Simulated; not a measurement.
Entries from a set of simulations; values are calculated unless marked as measured.

```cif
data_be2bias2
_symmetry_space_group_name_H-M 'I4/mmm'
_symmetry_Int_Tables_number 139
_cell_length_a 3.6592
_cell_length_b 3.6592
_cell_length_c 13.4204
_cell_angle_alpha 90.000
_cell_angle_beta 90.000
_cell_angle_gamma 90.000
_cell_volume 179.70
loop_
_atom_site_label
_atom_site_type_symbol
_atom_site_symmetry_multiplicity
_atom_site_Wyckoff_symbol
_atom_site_fract_x
_atom_site_fract_y
_atom_site_fract_z
_atom_site_occupancy
Bi1 Bi 2 a 0.00000 0.00000 0.00000 1
As1 As 4 e 0.50000 0.50000 0.14588 1
Be1 Be 4 d 0.00000 0.50000 0.25000 1
_calc_subject 'A hypothetical structure for Be2BiAs2'
_calc_method 'DFT, r2SCAN, plane-wave PAW, files of the set soft_1, scalar-relativistic, no spin, cell and ions relaxed at zero pressure; PAW set soft_1'
_calc_program 'unnamed code'
_calc_settings 'cutoff 500 eV, 9×9×9 k-mesh, Fermi-Dirac occupations, smearing width 0.05 eV, PAW set soft 1'
_calc_cost '1 run, 48 s in all on 4 threads of Intel Xeon 6975P-C (Granite Rapids), shared host (the runs of this entry)'
_calc_notes 'Spin-orbit coupling is left out, which can matter for elements this heavy.'
_calc_space_group_relaxed 'I4/mmm'
_calc_conventional_cell 'a = 3.659, b = 3.659, c = 13.420 Å; α = 90.0°, β = 90.0°, γ = 90.0°'
_calc_volume_per_atom '17.97 Å³ (guess 15.43)'
```

```cif
data_mgga2sn2
_symmetry_space_group_name_H-M 'P-3m1'
_symmetry_Int_Tables_number 164
_cell_length_a 4.3998
_cell_length_b 4.3998
_cell_length_c 7.3111
_cell_angle_alpha 90.000
_cell_angle_beta 90.000
_cell_angle_gamma 120.000
_cell_volume 122.57
loop_
_atom_site_label
_atom_site_type_symbol
_atom_site_symmetry_multiplicity
_atom_site_Wyckoff_symbol
_atom_site_fract_x
_atom_site_fract_y
_atom_site_fract_z
_atom_site_occupancy
Sn1 Sn 2 d 0.33333 0.66667 0.23105 1
Ga1 Ga 2 d 0.33333 0.66667 0.62374 1
Mg1 Mg 1 a 0.00000 0.00000 0.00000 1
_calc_subject 'A hypothetical structure for MgGa2Sn2'
_calc_method 'DFT, r2SCAN, plane-wave PAW, files of the set soft_1, scalar-relativistic, no spin, cell and ions relaxed at zero pressure; PAW set soft_1'
_calc_program 'unnamed code'
_calc_settings 'cutoff 500 eV, 7×7×4 k-mesh, Fermi-Dirac occupations, smearing width 0.05 eV, PAW set soft 1'
_calc_cost '1 run, 11 s in all on 4 threads of Intel Xeon 6975P-C (Granite Rapids), shared host (the runs of this entry)'
_calc_space_group_relaxed 'P-3m1'
_calc_conventional_cell 'a = 4.400, b = 4.400, c = 7.311 Å; α = 90.0°, β = 90.0°, γ = 120.0°'
_calc_volume_per_atom '24.51 Å³ (guess 25.22)'
```

[Logs are printed without paths, hosts, clocks, repeated set-up lines and the standing remarks that a program may print on its own settings, such as how far it seeks lower states.]

[Hosts, paths, dates, database ids (printed as entryN), source tags and the programs' standing remarks are cut or masked in the printed files.]
